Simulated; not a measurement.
# What other settings do to the phonons of LaP (model cell, started as CsCl type), part 2 of 2

Wanted: the effect of changed and faulty phonon settings on LaP (model cell, started as CsCl type).

DFT PBE, scalar-relativistic, plane waves, PAW.

So far, highest frequency on the path or at a solved wavevector (cm⁻¹): step 3 (response at finite wavevector) 269.

The structure was built from a prototype and need not be the compound's stable phase.

### 5. Test: listed wavevectors

The change under test: listed wavevectors. Wavevectors can be solved one by one, with no interpolation.

Input file input.yaml:

```yaml
crystal:
  lattice:
    - [3.6414751386, 0.0, 0.0]
    - [0.0, 3.6414751386, 0.0]
    - [0.0, 0.0, 3.6414751386]
  atoms:
    - { symbol: La, position: [0.0, 0.0, 0.0] }
    - { symbol: P, position: [0.5, 0.5, 0.5] }
kpoints:
  mp_grid: { grid: [12, 12, 12] }
hamiltonian:
  xc: pbe
scf:
  occupations: { method: methfessel_paxton, width: 0.15 }
output:
  eigenvalues: true
phonons:
  method: dfpt
  qpoints: [[0.5, 0, 0], [0.5, 0.5, 0], [0.25, 0, 0]]
```

Started as:

```bash
dft run input.yaml --threads 4 --pin off --max-ram 7168MiB --backend cpu --events-out ev --progress --plain --runs-dir out
```

Numbers of over 12 decimals in the logs are rounded to 6 here.

Log:

```text
Engine: dft, aarch64-unknown-linux-gnu
Pseudopotentials: kind: paw
Pseudopotential: La, paw, valence charge 11, recommended cutoff 420 eV (normal), La.paw
Pseudopotential: P, paw, valence charge 5, recommended cutoff 420 eV (normal), P.paw
Functional definition: PBE
  parameter kappa = 0.804
  parameter beta = 0.066725
  exchange = pbe_x(kappa = kappa, mu = beta*pi^2/3)
  correlation = pbe_c(beta = beta)
Crystal: 2 atoms, lattice volume = 48.287 Å³
Basis set: ecut = 420 eV, 949 PW (Γ), exchange–correlation on 50×50×50 points (8 copies of the dense FFT grid, shifted against one another)
Bands: 12, of which v1, the nominal top of the filled ones, is band 8 counted from 1 (7 counted from 0)
Symmetry: 48 space group operations
k-points: 84 of 1728
Non-local potential: La, projectors of the file, l = 0: 3, l = 1: 2, l = 2: 2, l = 3: 3
Non-local potential: P, projectors of the file, l = 0: 2, l = 1: 2, l = 2: 2
PAW form: soft (Blöchl's): semilocal exchange-correlation on the pseudo side does not see the compensation charge
PAW one-centre angular grid: La, 590 points (default); XC on 64 Gauss nodes
PAW one-centre angular grid: P, 110 points (default); XC on 64 Gauss nodes
Initial density: superposition of atomic densities (neutral atoms: chi_scale 0, normalization atom), corrected by the library's trained network
Initial wavefunctions: pseudopotential atomic-orbital guess
Functional: x = pbe(κ = 0.804, μ = 0.219515), c = pbe(β = 0.066725)
SCF iter   1: F=—  HF=-7008.211372 eV  |F-HF|=—  |Δ(HF+E_count)|=         —  Δρ=6.06e-3  dr2=3.32e-2  ethr=1.77e-3  ⟨swp⟩=4.3  Hψ=5097  notcnv=0
preconditioner: auto → none  [metal: Δε(μ)=0.074 eV  Ē_g=10.875 eV  σ=0.150 eV  W_gap=0.37  n_scr=6 (ndim 8)  ℏωp=20.0 eV  f_vac=0.000  D(μ)=0.54/eV (n_scr^D=0)  sad-step TF]
SCF iter   2: F=—  HF=-7008.205962 eV  |F-HF|=—  |Δ(HF+E_count)|=   5.41e-3  S|Δr|=    0.00e0  Δρ=3.37e-3  dr2=7.66e-3  ethr=2.07e-4  ⟨swp⟩=1.6  Hψ=1784  notcnv=0
SCF iter   3: F=—  HF=-7008.205894 eV  |F-HF|=—  |Δ(HF+E_count)|=   6.78e-5  S|Δr|=    0.00e0  Δρ=1.16e-3  dr2=1.67e-3  ethr=4.79e-5  ⟨swp⟩=2.8  Hψ=1667  notcnv=0
SCF iter   4: F=—  HF=-7008.205575 eV  |F-HF|=—  |Δ(HF+E_count)|=   3.19e-4  S|Δr|=    0.00e0  Δρ=2.67e-4  dr2=3.84e-5  ethr=1.04e-5  ⟨swp⟩=2.2  Hψ=1431  notcnv=0
SCF iter   5: F=—  HF=-7008.205574 eV  |F-HF|=—  |Δ(HF+E_count)|=   1.28e-6  S|Δr|=    0.00e0  Δρ=4.92e-5  dr2=5.20e-7  ethr=2.40e-7  ⟨swp⟩=2.7  Hψ=1699  notcnv=0
SCF iter   6: F=—  HF=-7008.205574 eV  |F-HF|=—  |Δ(HF+E_count)|=   6.00e-7  S|Δr|=    0.00e0  Δρ=5.10e-6  dr2=9.63e-9  ethr=3.25e-9  ⟨swp⟩=2.8  Hψ=1745  notcnv=0
SCF iter   7: F=—  HF=-7008.205574 eV  |F-HF|=—  |Δ(HF+E_count)|=   1.57e-9  S|Δr|=    0.00e0  Δρ=8.00e-7  dr2=1.37e-10  ethr=6.02e-11  ⟨swp⟩=2.1  Hψ=1414  notcnv=0
SCF iter   8: F=-7008.205574 eV  HF=-7008.205574 eV  |F-HF|=9.09e-13  |Δ(HF+E_count)|=  1.40e-10  S|Δr|=    0.00e0  Δρ=9.42e-8  dr2=2.51e-12  ethr=1.00e-12  ⟨swp⟩=8.5  Hψ=6464  notcnv=0
SCF 1 converged in 8 iterations: F = -7008.205574 eV  dr2 = 2.51e-12
[...]
NSCF: frozen V_eff on 84 k-points
WARN: eigensolver did not converge in 2 slots of this pass, the one above among them; of largest residual over every band (k=61): 1 band(s) unlocked (lowest unlocked band 11, counted from 0; max residual 4.35e-5 eV among the unlocked bands, 4.35e-5 eV over every band); of lowest unlocked band (k=43): band 11
NSCF: frozen V_eff on 196 k-points
DFPT response loops at q = (0, 0, 0) (fractional): preconditioner auto → Kerker (q_TF=auto, 2.270 Å⁻¹) (partly filled bands, converged f_vac=0.000); β = 1.00, the filter's whole step (`scf.mixing.beta` (0.50) is not read by the response loops under this deck's `scf.mixing.preconditioner`; to damp them name `kerker` or `kerker_dos`, under which they read `scf.mixing.beta`, and type it under 1.00, their step now; both keys bind the ground state too); Broyden in place of MSR1
NSCF: frozen V_eff on 686 k-points
DFPT response loops at q = (0.5, 0, 0) (fractional): mixed as the last ones told, above
NSCF: frozen V_eff on 686 k-points
DFPT response loops at q = (0.5, 0.5, 0) (fractional): mixed as the last ones told, above
NSCF: frozen V_eff on 1176 k-points
DFPT response loops at q = (0.25, 0, 0) (fractional): mixed as the last ones told, above
```

Wall time 60 s (4 threads of Arm Neoverse V2, shared host); peak memory 1.2 GiB.

The run was cut off at the time limit after its SCF cycle had converged; no result of it is taken.

The program's message: “Warning: RAYON”

### 6. Test: Gaussian smearing 0.3 eV

The change under test: Gaussian smearing 0.3 eV. Smearing changes how the states near the Fermi level or the gap screen a displacement. Against the base run the input also has a 2×2×2 q mesh.

input.yaml, the sections that differ from step 5:

```yaml
scf:
  occupations: { method: gaussian, width: 0.3 }
phonons:
  method: dfpt
  qmesh: [2, 2, 2]
  temperatures: { t_max: 1000, t_step: 50 }
  qpath:
    path:
      - [[0.0, 0.0, 0.0], [0.0, 0.5, 0.0], [0.5, 0.5, 0.0], [0.0, 0.0, 0.0], [0.5, 0.5, 0.5], [0.0, 0.5, 0.0]]
      - [[0.5, 0.5, 0.5], [0.5, 0.5, 0.0]]
    npoints: 10
# crystal, kpoints, hamiltonian, output: as in step 5
```

Log:

```text
[...]
Crystal: 2 atoms, lattice volume = 48.287 Å³
Basis set: ecut = 420 eV, 949 PW (Γ), exchange–correlation on 50×50×50 points (8 copies of the dense FFT grid, shifted against one another)
Bands: 12, of which v1, the nominal top of the filled ones, is band 8 counted from 1 (7 counted from 0)
Symmetry: 48 space group operations
k-points: 84 of 1728
[...]
SCF iter   1: F=—  HF=-7008.226822 eV  |F-HF|=—  |Δ(HF+E_count)|=         —  Δρ=5.23e-3  dr2=2.34e-2  ethr=1.77e-3  ⟨swp⟩=4.1  Hψ=4960  notcnv=0
[...]
SCF iter   8: F=-7008.223056 eV  HF=-7008.223056 eV  |F-HF|=4.55e-12  |Δ(HF+E_count)|=  8.91e-11  Δρ=9.98e-8  dr2=2.81e-12  ethr=1.00e-12  ⟨swp⟩=9.6  Hψ=6838  notcnv=0
SCF 1 converged in 8 iterations: F = -7008.223056 eV  dr2 = 2.81e-12
[...]
SCF iter   4: F=-7008.223056 eV  HF=-7008.223056 eV  |F-HF|=9.09e-13  |Δ(HF+E_count)|=  1.82e-12  Δρ=6.39e-8  dr2=3.34e-12  ethr=1.00e-12  ⟨swp⟩=2.3  Hψ=2245  notcnv=0
SCF 2 converged in 4 iterations: F = -7008.223056 eV  dr2 = 3.34e-12
[...]
SCF converged after 8 iterations
Free energy (F): -7008.223056 eV
[...]
Internal energy: -7008.183204 eV  (E = F + TS)
E sigma→0 (E₀):  -7008.203130 eV
Entropy (-TS):   -0.039853 eV (-19.926 meV/atom)
Fermi energy:    11.335465 eV
[...]
--- Band table (eV; the first three rows and the last of 84) ---
  k-point 0: bands = [... 4 lower, 1.2176, 10.5505, 10.5505, 11.4862, 11.4862, 11.4862, 13.5866, 13.5866]
  k-point 1: bands = [... 4 lower, 1.3195, 10.3574, 10.6003, 11.4150, 11.4150, 11.5545, 13.5652, 13.5848]
  k-point 2: bands = [... 4 lower, 1.5952, 9.7108, 10.7456, 11.2178, 11.2178, 11.9781, 13.4985, 13.5804]
  k-point 83: bands = [... 4 lower, 3.2389, 7.3950, 7.3950, 7.3950, 13.6130, 13.6130, 13.6130, 13.9253]
[...]
ASR residual: 1.778e-4 → 0.000e0 eV/Å²; symmetrization residual: 6.231e-7 eV/Å²
  ASR residual per site (eV/Å²): 1.78e-4 1.87e-5
  Γ frequencies (cm⁻¹): 0.00 0.00 0.00 112.42 112.42 112.42
--- Phonons (arbitrary-q DFPT): 4 irreducible q on the 2×2×2 mesh ---
[...]
interpolated dispersion: 62 rows × 6 modes
[...]
```

It took 45 s on 4 threads; peak memory 0.86 GiB.

Numbers from this step:

```
sum-rule residual before enforcement                    : 1.78e-4 eV/Å²
lowest frequency on the path                            : -75.11 cm⁻¹
highest frequency on the path or at a solved wavevector : 266 cm⁻¹
highest optical mode at the zone centre (no LO-TO term) : 112.4 cm⁻¹
lowest optical zone-centre mode                         : 112.4 cm⁻¹
lowest mode on the q mesh (acoustic modes at Γ apart)   : -75.11 cm⁻¹
```

Frequencies (cm⁻¹) solved at each irreducible wavevector; negative means imaginary. Frequencies by wavevector, by row:

```
q in reciprocal lattice units  star  mode 1  mode 2  mode 3  mode 4  mode 5  mode 6
                        0 0 0     1       0       0       0   112.4   112.4   112.4
                     0 0 -0.5     3   -59.8   -59.8   125.3   154.3   154.3     266
                  0 -0.5 -0.5     3   -75.1    77.7   108.3   108.3     214     214
               -0.5 -0.5 -0.5     1   104.2   104.2   104.2   215.9   215.9   215.9
```

Patterns of degenerate modes are one choice out of their space. The modes at Γ (shares of kinetic energy by element, %):

```
mode  frequency (cm⁻¹)  symmetry  La %  P %
   1               0.0  acoustic    82   18
   2               0.0  acoustic    82   18
   3               0.0  acoustic    82   18
   4             112.4       T1u    18   82
   5             112.4       T1u    18   82
   6             112.4       T1u    18   82
```

With Gaussian smearing 0.3 eV the modes at Γ move by up to 23.7 cm⁻¹.

### 7. Outcome

| Quantity | Value |
| --- | --- |
| highest optical mode at the zone centre (no LO-TO term), base | 88.8 cm⁻¹ |
| lowest optical zone-centre mode, base | 88.8 cm⁻¹ |
| highest optical mode at the zone centre (no LO-TO term), Gaussian smearing 0.3 eV | 112 cm⁻¹ |
| lowest optical zone-centre mode, Gaussian smearing 0.3 eV | 112 cm⁻¹ |

With Anderson mixing at beta 1.5 the run was refused at the start: mixing far too strong. With listed wavevectors the run was stopped at its time limit after 60 s, which says nothing on the setting. With Gaussian smearing 0.3 eV the modes at Γ move by up to 23.7 cm⁻¹. The base run itself has imaginary modes: it ran to its end, but the structure is not a minimum. With no gap, or one that is small against the smearing, the frequencies hang on the k mesh and the smearing, most of all near Kohn anomalies. A semilocal functional can close a gap that the real compound would have, so the metallic treatment may be an artefact of the level. Spin-orbit coupling is left out, which can matter for the heavy elements here. A phonon run warned that its eigensolver left some bands unconverged in a pass. The starting cell was built on a prototype and not taken from a measurement, so the phase need not exist. These are harmonic frequencies at zero temperature: anharmonic shifts, linewidths and thermal expansion are left out.

[Logs are printed without paths, hosts, clocks, repeated set-up lines and the standing remarks that a program may print on its own settings, such as how far it seeks lower states.]

[Hosts, paths, dates, database ids (printed as entryN), source tags and the programs' standing remarks are cut or masked in the printed files.]
